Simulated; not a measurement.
# H-SiC-H chair bilayer (AB) in a perpendicular field

Aim: how the H-SiC-H chair bilayer (AB) screens a field along its normal, and what the field does to its bands. A positive field points along +c.

Calculated with an electronic-structure code; plane-wave DFT, PBEsol-D3(BJ), built-in PAW (set soft_1); PAW set soft_1, in the first sound run; inputs show where later runs differ.

## Step 1: The structure

The cell holds 8 atoms: 4 H, 2 C and 2 Si. Cell: a = 3.086 Å, b = 3.086 Å, c = 48.027 Å, α = 90.0°, β = 90.0°, γ = 120.0°. Regions: layer 1: H-SiC-H chair, 4 atoms (2 H, 1 C and 1 Si); layer 2: H-SiC-H chair, 4 atoms (2 H, 1 C and 1 Si). Vacuum lies along c.

## Step 2: Relaxing the slab

The starting cell is a guess, so the in-plane lattice and the atoms are relaxed first, with the slab cut off from its images along the normal.

Input file input.yaml:

```yaml
crystal:
  lattice:
    - [3.0855, 0.0, 0.0]
    - [-1.54275, 2.6721213834, 0.0]
    - [0.0, 0.0, 48.0266666687]
  atoms:
    - { symbol: H, position: [0.6666666667, 0.3333333333, 0.4112298723] }
    - { symbol: C, position: [0.6666666667, 0.3333333333, 0.4335091616] }
    - { symbol: Si, position: [0.3333333333, 0.6666666667, 0.4464880622] }
    - { symbol: H, position: [0.3333333333, 0.6666666667, 0.4760549694] }
    - { symbol: H, position: [0.0, 0.0, 0.5239450306] }
    - { symbol: C, position: [0.0, 0.0, 0.5462243198] }
    - { symbol: Si, position: [0.6666666667, 0.3333333333, 0.5592032204] }
    - { symbol: H, position: [0.6666666667, 0.3333333333, 0.5887701277] }
  periodic: [true, true, false]
kpoints:
  mp_grid: { grid: [12, 12, 1] }
hamiltonian:
  xc: pbesol
  dispersion: d3bj
  pseudopotentials: { kind: paw, paw: { folder: soft_1 }, xc_functional: pbe }
scf:
  occupations: { method: fermi_dirac, width: 0.05 }
  convergence: { dr2_threshold: 1.0e-09 }
relax:
  f_tol: 0.004
  max_steps: 90
  cell: {}
output:
  write_potential: true
  write_density: true
  volumetric_format: npy
```

On the command line:

```bash
$ dft run input.yaml --threads 4 --pin off --max-ram 6144MiB --backend cpu --events-out ev --progress --plain --runs-dir out
```

Numbers of over 12 decimals in the logs are rounded to 6 here.

Log:

```text
Warning: relax.cell: scf.convergence.dr2_threshold = 1e-9 eV is looser than the 2.33074849016e-10 eV advised for a relaxation that steers and ends on the stress (1e-10 eV for each atom of the cell: 8, times the square of relax.cell.stress_2d_tol = 0.05 N/m over 18.5 Å (the atoms' height at the walk's start and 5 Å past either face), 2.699e-2 GPa, over a crystal's default 0.05). What an SCF threshold leaves in a stress goes as its square root, and in the free energy as the threshold itself, and one threshold admits the most on a small cell: [figures from the program's tests cut] Set scf.convergence.dr2_threshold to 2.33074849016e-10 eV or tighter. [rest of the remark cut]
Engine: dft, x86_64-unknown-linux-gnu
Pseudopotentials: kind: paw
Pseudopotential: H, paw, valence charge 1, recommended cutoff 420 eV (normal), soft_1/H.paw
Pseudopotential: C, paw, valence charge 4, recommended cutoff 420 eV (normal), soft_1/C.paw
Pseudopotential: Si, paw, valence charge 4, recommended cutoff 420 eV (normal), soft_1/Si.paw
Functional definition: PBEsol
  exchange = pbesol_x
  correlation = pbesol_c
Crystal: 8 atoms, lattice volume = 395.972 Å³
Basis set: ecut = 420 eV, 7697 PW (Γ), exchange–correlation on 48×48×648 points (8 copies of the dense FFT grid, shifted against one another)
Bands: 18, of which v1, the nominal top of the filled ones, is band 10 counted from 1 (9 counted from 0)
Symmetry: 6 space group operations
Space group: P3m1 (ITA 156), of the structure as read, at distance tolerance 7.3e-5 Å
k-points: 19 of 144 (time reversal used)
Non-local potential: H, projectors of the file, l = 0: 2, l = 1: 1
Non-local potential: C, projectors of the file, l = 0: 2, l = 1: 2, l = 2: 1
Non-local potential: Si, projectors of the file, l = 0: 2, l = 1: 2, l = 2: 1
PAW form: soft (Blöchl's): semilocal exchange-correlation on the pseudo side does not see the compensation charge
PAW frozen core: C, regenerated for the run's functional, and the local potential with it (the file was generated under x = pbe(κ = 0.804, μ = 0.219515), c = pbe(β = 0.066725))
PAW frozen core: Si, regenerated for the run's functional, and the local potential with it (the file was generated under x = pbe(κ = 0.804, μ = 0.219515), c = pbe(β = 0.066725))
PAW one-centre angular grid: H, 110 points (default); XC on 64 Gauss nodes
PAW one-centre angular grid: C, 110 points (default); XC on 64 Gauss nodes
PAW one-centre angular grid: Si, 110 points (default); XC on 64 Gauss nodes
Initial density: superposition of atomic densities (neutral atoms: chi_scale 0, normalization atom)
Initial wavefunctions: pseudopotential atomic-orbital guess
Functional: x = pbesol(κ = 0.804, μ = 0.123457), c = pbesol(β = 0.046)
SCF iter   1: F=—  HF=-1805.697236 eV  |F-HF|=—  |Δ(HF+E_count)|=         —  Δρ=5.78e-2  dr2=1.65e1  ethr=3.10e-3  ⟨swp⟩=14.9  Hψ=3939  notcnv=0  defer=4
preconditioner: auto → Resta (q_TF=auto, 1.659 Å⁻¹)  ε∞=1.4  [insulator: Δε(μ)=5.840 eV  Ē_g=13.707 eV  σ=0.050 eV  W_gap=1.00  n_scr=24 (ndim 8)  ℏωp=8.3 eV  f_vac=0.750  D(μ)=0.00/eV (n_scr^D=0)  ε∞_Penn≈1.4  vacuum switching on, ρ_ref=1.4e-2 e/Å³]
SCF iter   2: F=—  HF=-1800.723787 eV  |F-HF|=—  |Δ(HF+E_count)|=    4.97e0  Δρ=2.22e-2  dr2=1.55e0  ethr=3.10e-3  ⟨swp⟩=5.6  Hψ=1255  notcnv=0  defer=54
SCF iter   3: F=—  HF=-1800.362144 eV  |F-HF|=—  |Δ(HF+E_count)|=   3.62e-1  Δρ=8.92e-3  dr2=3.37e-1  ethr=3.10e-3  ⟨swp⟩=5.9  Hψ=989  notcnv=0  defer=57
SCF iter   4: F=—  HF=-1800.316516 eV  |F-HF|=—  |Δ(HF+E_count)|=   4.56e-2  Δρ=3.85e-3  dr2=1.63e-1  ethr=1.69e-3  ⟨swp⟩=4.7  Hψ=882  notcnv=0  defer=48
SCF iter   5: F=—  HF=-1800.279164 eV  |F-HF|=—  |Δ(HF+E_count)|=   3.74e-2  Δρ=8.48e-4  dr2=6.58e-3  ethr=8.14e-4  ⟨swp⟩=5.6  Hψ=824  notcnv=0  defer=45
SCF iter   6: F=—  HF=-1800.278269 eV  |F-HF|=—  |Δ(HF+E_count)|=   8.96e-4  Δρ=1.68e-4  dr2=2.28e-4  ethr=3.29e-5  ⟨swp⟩=4.6  Hψ=823  notcnv=0  defer=47
SCF iter   7: F=—  HF=-1800.278310 eV  |F-HF|=—  |Δ(HF+E_count)|=   4.12e-5  Δρ=6.26e-5  dr2=2.16e-5  ethr=1.14e-6  ⟨swp⟩=3.3  Hψ=649  notcnv=0  defer=46
SCF iter   8: F=—  HF=-1800.278308 eV  |F-HF|=—  |Δ(HF+E_count)|=   1.23e-6  Δρ=2.47e-5  dr2=5.43e-6  ethr=1.08e-7  ⟨swp⟩=3.3  Hψ=596  notcnv=0  defer=45
SCF iter   9: F=—  HF=-1800.278309 eV  |F-HF|=—  |Δ(HF+E_count)|=   8.48e-8  Δρ=1.09e-5  dr2=7.10e-7  ethr=2.71e-8  ⟨swp⟩=3.0  Hψ=515  notcnv=0  defer=45
SCF iter  10: F=—  HF=-1800.278352 eV  |F-HF|=—  |Δ(HF+E_count)|=   4.36e-5  Δρ=2.85e-6  dr2=7.17e-8  ethr=3.55e-9  ⟨swp⟩=2.8  Hψ=603  notcnv=0  defer=45
SCF iter  11: F=—  HF=-1800.278352 eV  |F-HF|=—  |Δ(HF+E_count)|=   2.50e-8  Δρ=9.73e-7  dr2=4.09e-9  ethr=3.59e-10  ⟨swp⟩=2.8  Hψ=556  notcnv=0  defer=45
SCF iter  12: F=—  HF=-1800.278352 eV  |F-HF|=—  |Δ(HF+E_count)|=   1.32e-9  Δρ=2.74e-7  dr2=1.21e-9  ethr=5.00e-12  ⟨swp⟩=11.9  Hψ=2308  notcnv=0
SCF iter  13: F=-1800.278352 eV  HF=-1800.278352 eV  |F-HF|=9.09e-13  |Δ(HF+E_count)|=  2.31e-10  Δρ=8.12e-8  dr2=2.27e-11  ethr=5.00e-12  ⟨swp⟩=10.1  Hψ=1901  notcnv=0
SCF 1 converged in 13 iterations: F = -1800.278352 eV  dr2 = 2.27e-11
  greatest PAW one-centre occupation: 0.648 electrons in one spin orbital (limit 2), on the C atom at site 5 (counted from 0), in its partial waves of l = 0
relax step   1: F+E_penalty+E_count = -1800.27835221 eV  Δ(F+E_penalty+E_count) = +0.000e0 eV  max|allowed force component| = 2.301e0 eV/Å  Δτ_max = 0.0000 Å  P = -0.430 N/m  Ω = 395.972 Å³  fix = [c, alpha, beta]  reactions: c +0.000 N/m  (13 SCF iters, accepted)
Crystal: 8 atoms, lattice volume = 400.264 Å³
Basis set: ecut = 420 eV, 7781 PW (Γ), exchange–correlation on 48×48×648 points (8 copies of the dense FFT grid, shifted against one another)
Initial density: handed on by an earlier stage of this run
Initial wavefunctions: those handed on with the density
SCF iter   1: F=—  HF=-1800.692811 eV  |F-HF|=—  |Δ(HF+E_count)|=         —  Δρ=1.67e-2  dr2=1.02e0  ethr=3.10e-3  ⟨swp⟩=11.3  Hψ=2947  notcnv=0
preconditioner: auto → Resta (q_TF=auto, 1.656 Å⁻¹)  ε∞=1.5  [insulator: Δε(μ)=2.388 eV  Ē_g=11.472 eV  σ=0.050 eV  W_gap=1.00  n_scr=24 (ndim 8)  ℏωp=8.3 eV  f_vac=0.783  D(μ)=0.00/eV (n_scr^D=0)  ε∞_Penn≈1.5  vacuum switching on, ρ_ref=9.5e-3 e/Å³]
SCF iter   2: F=—  HF=-1800.511190 eV  |F-HF|=—  |Δ(HF+E_count)|=   1.82e-1  Δρ=5.72e-3  dr2=1.97e-1  ethr=3.10e-3  ⟨swp⟩=4.1  Hψ=859  notcnv=0  defer=59
SCF iter   3: F=—  HF=-1800.477078 eV  |F-HF|=—  |Δ(HF+E_count)|=   3.41e-2  Δρ=4.06e-3  dr2=3.81e-2  ethr=9.85e-4  ⟨swp⟩=4.7  Hψ=899  notcnv=0  defer=56
[...]
relax step   4: F+E_penalty+E_count = -1800.51182916 eV  Δ(F+E_penalty+E_count) = -7.150e-4 eV  max|allowed force component| = 1.639e-2 eV/Å  Δτ_max = 0.0281 Å  P = -0.138 N/m  Ω = 398.258 Å³  energy of the carried Pulay correction = -4.697e-4 eV  fix = [c, alpha, beta]  reactions: c -0.000 N/m  (9 SCF iters, accepted)
[...]
relax step   5: F+E_penalty+E_count = -1800.51198740 eV  Δ(F+E_penalty+E_count) = -1.582e-4 eV  max|allowed force component| = 4.461e-3 eV/Å  Δτ_max = 0.0119 Å  P = -0.033 N/m  Ω = 397.942 Å³  energy of the carried Pulay correction = -4.051e-4 eV  fix = [c, alpha, beta]  reactions: c -0.000 N/m  (8 SCF iters, accepted)
[...]
relax step   6: F+E_penalty+E_count = -1800.51201205 eV  Δ(F+E_penalty+E_count) = -2.464e-5 eV  max|allowed force component| = 9.252e-4 eV/Å  Δτ_max = 0.0022 Å  P = -0.001 N/m  Ω = 397.849 Å³  energy of the carried Pulay correction = -3.859e-4 eV  fix = [c, alpha, beta]  reactions: c -0.000 N/m  (7 SCF iters, accepted)
Initial wavefunctions: pseudopotential atomic-orbital guess (no wavefunctions were taken with the density)
iter 1 solved again at ethr=1.13e-6 eV; its pass at ethr=3.10e-3 eV (dr2=2.26e-4 eV) is discarded
SCF iter   1: F=—  HF=-1800.510969 eV  |F-HF|=—  |Δ(HF+E_count)|=         —  Δρ=5.06e-5  dr2=2.33e-7  ethr=1.13e-6  ⟨swp⟩=5.0  Hψ=5151  notcnv=0
eigensolver tolerance schedule: the retry pair's looser diagonalisation over-reported the residual by 970.45 of it (diagonalisation noise at 0.55 of the residual, at the tolerance the schedule requests for it); recorded, not acted on — ethr = c·dr2/N_el stays at c = 1.0e-1
preconditioner: auto → Resta (q_TF=auto, 1.657 Å⁻¹)  ε∞=1.5  [insulator: Δε(μ)=2.128 eV  Ē_g=11.316 eV  σ=0.050 eV  W_gap=1.00  n_scr=24 (ndim 8)  ℏωp=8.3 eV  f_vac=0.779  D(μ)=0.00/eV (n_scr^D=0)  ε∞_Penn≈1.5  vacuum switching on, ρ_ref=9.3e-3 e/Å³]
SCF iter   2: F=—  HF=-1800.511851 eV  |F-HF|=—  |Δ(HF+E_count)|=   8.82e-4  Δρ=2.54e-5  dr2=6.80e-8  ethr=1.17e-9  ⟨swp⟩=4.8  Hψ=954  notcnv=0
SCF iter   3: F=—  HF=-1800.512357 eV  |F-HF|=—  |Δ(HF+E_count)|=   5.05e-4  Δρ=3.97e-6  dr2=4.46e-8  ethr=3.40e-10  ⟨swp⟩=2.9  Hψ=766  notcnv=0
SCF iter   4: F=—  HF=-1800.512386 eV  |F-HF|=—  |Δ(HF+E_count)|=   2.91e-5  Δρ=7.38e-7  dr2=1.79e-9  ethr=2.23e-10  ⟨swp⟩=2.8  Hψ=624  notcnv=0  defer=1
iter 5 met the thresholds in force, and the SCF goes on: an eigenvalue changes by 7.68 meV, over its tolerance of 1.09 meV (output.eigenvalues, Limitations)
SCF iter   5: F=-1800.512387 eV  HF=-1800.512387 eV  |F-HF|=2.34e-7  |Δ(HF+E_count)|=   1.08e-6  Δρ=2.10e-7  dr2=2.50e-10  ethr=5.00e-12  ⟨swp⟩=22.2  Hψ=3557  notcnv=0
iter 6 met the thresholds in force, and the SCF goes on: an eigenvalue changes by 3.77 meV, over its tolerance of 1.01 meV (output.eigenvalues, Limitations)
SCF iter   6: F=-1800.512387 eV  HF=-1800.512387 eV  |F-HF|=5.22e-9  |Δ(HF+E_count)|=   2.29e-7  Δρ=6.07e-8  dr2=1.09e-11  ethr=1.25e-12  ⟨swp⟩=11.0  Hψ=2451  notcnv=0
Mixer restart at iter 6: flushing history
SCF iter   7: F=-1800.512387 eV  HF=-1800.512387 eV  |F-HF|=2.89e-11  |Δ(HF+E_count)|=   5.24e-9  Δρ=5.41e-8  dr2=1.63e-11  ethr=1.00e-12  ⟨swp⟩=8.1  Hψ=2011  notcnv=0
SCF 7 converged in 7 iterations: F = -1800.512387 eV  dr2 = 1.63e-11
relax step   7: F+E_penalty+E_count = -1800.51238725 eV  Δ(F+E_penalty+E_count) = -3.752e-4 eV  max|allowed force component| = 1.052e-3 eV/Å  Δτ_max = 0.0000 Å  P = -0.000 N/m  Ω = 397.849 Å³  fix = [c, alpha, beta]  reactions: c -0.000 N/m  stress off target by 3.11e-5 N/m on what of the cell is left free  SCF on the basis re-selected at this cell (its energy is not comparable with the rows above)  (7 SCF iters)
basis re-selected at this cell: Δ(F+E_penalty+E_count) = -3.752e-4 eV, ΔP = +0.001 N/m vs the last step (what re-selecting the basis moved, of the pressure what is left beyond the Pulay correction that the steps carried, after the strain that the cell walked since its last selection, with what the two solves' SCF thresholds leave and, on support functions, any second-order correction that the steps lacked; it is no m [...]
WARN: The output density's exchange-correlation potential varies sharply where the density is thin. Do not read a vacuum level from v_tot or v_xc, or from such a field of the output density. On a cell that repeats whose density bears no net charge and no dipole along the vacuum's axis use v_es (v_loc + v_h of the components); under efield.dipole_correction with no amplitude use v_es + v_field, which holds any externa [...]
SCF converged after 7 iterations
an eigenvalue changed by more than its tolerance at an iteration that met the thresholds in force, so the SCF went on 2 times, its first undamped step at iteration 6: the last check found none over its tolerance
Free energy (F): -1800.512387 eV
Harris-Foulkes:  -1800.512387 eV  (|F-HF|=2.89e-11)
Internal energy: -1800.512387 eV  (E = F + TS)
E sigma→0 (E₀):  -1800.512387 eV
Fermi energy:    -3.440090 eV
--- Per-component energies (eV) ---
  E_band       = -212.089748
  E_kinetic    = 316.517174
  E_local      = -40244.716040  (includes V_loc(G=0)·N_el)
  E_nonlocal   = 94.284108
  E_hartree    = 19951.776850
  E_xc         = -242.444469
  E_vxc        = -259.527959  (∫ρ·V_xc dr)
  E_paw        = -1190.388719  (= ΣΔE_a)
  E_vpaw       = -22.196856  (= ΣTr[D̂ρ^β])
  E_aug_tail   = -0.003910  (compensation charges beyond the density's cutoff)
  E_ewald      = 19514.948297
  E_disp       = -0.591001  (pairwise vdW)
  E_core_change = 0.105322  (= ΣΔE_core)
  E_smearing   = -0.000000  (= −TS)
  E_closure    = 0.000000  (closes the sum)
  Σ components = -1800.512387   (vs F -1800.512387, Δ=0.00e0)
--- Forces (eV/Å), atoms counted from 1 ---
  atom   1  H     -0.00000000    -0.00000000     0.00105231
  atom   2  C      0.00000000     0.00000000     0.00008071
  atom   3  Si     0.00000000    -0.00000000    -0.00051987
  atom   4  H      0.00000000     0.00000000    -0.00058926
  atom   5  H      0.00000000    -0.00000000     0.00102527
  atom   6  C      0.00000000     0.00000000     0.00011914
  atom   7  Si     0.00000000    -0.00000000    -0.00053268
  atom   8  H      0.00000000     0.00000000    -0.00063171
  max |Σ_I F_I| component: 3.92e-6 eV/Å
--- 2D stress c σ (N/m, compression-positive) ---
       -0.000031      -0.000000      -0.000000
       -0.000000      -0.000031       0.000000
       -0.000000       0.000000      -0.000000
  P = ½ c Tr σ = -0.0000 N/m
--- Band table (eV; the first three rows and the last of 19) ---
  k-point 0: bands = [... 6 lower, -6.1576, -6.1576, -4.5261, -4.5261, -2.3567 (-2.3568°), -1.5514, -1.0195, -0.2631, ... 4 higher]
  k-point 1: bands = [... 6 lower, -6.6274, -6.3073, -5.0908, -4.6758, -2.2319 (-2.2319°), -1.4076, -0.8784, -0.1022, ... 4 higher]
  k-point 2: bands = [... 6 lower, -6.6747, -6.6533, -6.2906, -5.0433, -1.8767 (-1.8767°), -0.9785, -0.4683, -0.0499, ... 4 higher]
  k-point 18: bands = [... 6 lower, -9.2336, -8.5153, -8.2763, -6.6110, -1.2035, 0.3371, 0.6912, 1.2454, ... 4 higher]
  ° read free of the cell's end (the report's vacuum.weakly_bound_levels)
--- Relaxed structure (6 steps of the walk, 6 accepted, 1 SCFs on fresh bases) ---
  F+E_penalty+E_count = -1800.51238725 eV   max|allowed force component| = 1.052e-3 eV/Å   (the final SCF, on the basis selected at the relaxed cell)
  cell:  # Å, volume = 397.8489 Å³
    - [3.092805, 0.0, 0]
    - [-1.546403, 2.678448, 0]
    - [0, 0, 48.0266666687]
  atoms:
    - { symbol: H, position: [0.666667, 0.333333, 0.417886] }
    - { symbol: C, position: [0.666667, 0.333333, 0.440992] }
    - { symbol: Si, position: [0.333333, 0.666667, 0.453030] }
    - { symbol: H, position: [0.333333, 0.666667, 0.484274] }
    - { symbol: H, position: [-2.3129646347434505e-17, -1.8503717076008918e-17, 0.516184] }
    - { symbol: C, position: [-2.3129646347434498e-17, -1.8503717076008915e-17, 0.539277] }
    - { symbol: Si, position: [0.666667, 0.333333, 0.551263] }
    - { symbol: H, position: [0.666667, 0.333333, 0.582519] }
```

The job ended after 50 s (4 threads of Intel Xeon Platinum 8175M at 2.50GHz (Skylake/Cascade Lake), shared host; peak memory 0.71 GiB; 2.9 min of CPU time).

Relaxation path:

```csv
step,energy less that of the first step (eV),largest force component (eV/Å),volume (Å³)
1,0.0000,2.3008,395.97
2,-0.1940,0.5957,400.26
3,-0.2328,0.1144,398.21
4,-0.2335,0.0164,398.26
5,-0.2336,0.0045,397.94
6,-0.2337,0.0009,397.85
7*,-0.2340,0.0011,397.85
```

Relaxation steps marked * repeat the geometry before them on a plane-wave basis chosen anew for their cell, so energy and pressure can jump there.

Forces are held to the 6 operations that the run works with; a distortion that breaks them can't arise in this run.

```csv
cell as run,before,after,change
a (Å),3.086,3.093,+0.2 %
b (Å),3.086,3.093,+0.2 %
```

The atoms that moved most (Å, along periodic axes as changes of fractional coordinates times the final cell, across vacuum about the mean position):

```csv
atom,dx,dy,dz,length
H4,0.000,0.000,0.395,0.395
Si7,0.000,0.000,-0.381,0.381
H5,0.000,0.000,-0.373,0.373
C2,0.000,0.000,0.359,0.359
C6,0.000,0.000,-0.334,0.334
H1,0.000,0.000,0.320,0.320
Si3,0.000,0.000,0.314,0.314
H8,0.000,0.000,-0.300,0.300
```

Numbers from this step:

```
gap on the k-mesh : 2.169 eV
```

The lattice constant a goes from 3.086 to 3.093 Å.

[end of part 1 of 4]

[Logs are printed without paths, hosts, clocks, repeated set-up lines and the standing remarks that a program may print on its own settings, such as how far it seeks lower states.]

[Hosts, paths, dates, database ids (printed as entryN), source tags and the programs' standing remarks are cut or masked in the printed files.]

[Maps of the electrostatic potential energy from the program leave out the sawtooth potential of an applied field or a dipole correction, so their vacuum need not be flat; planar profiles and work functions include it.]
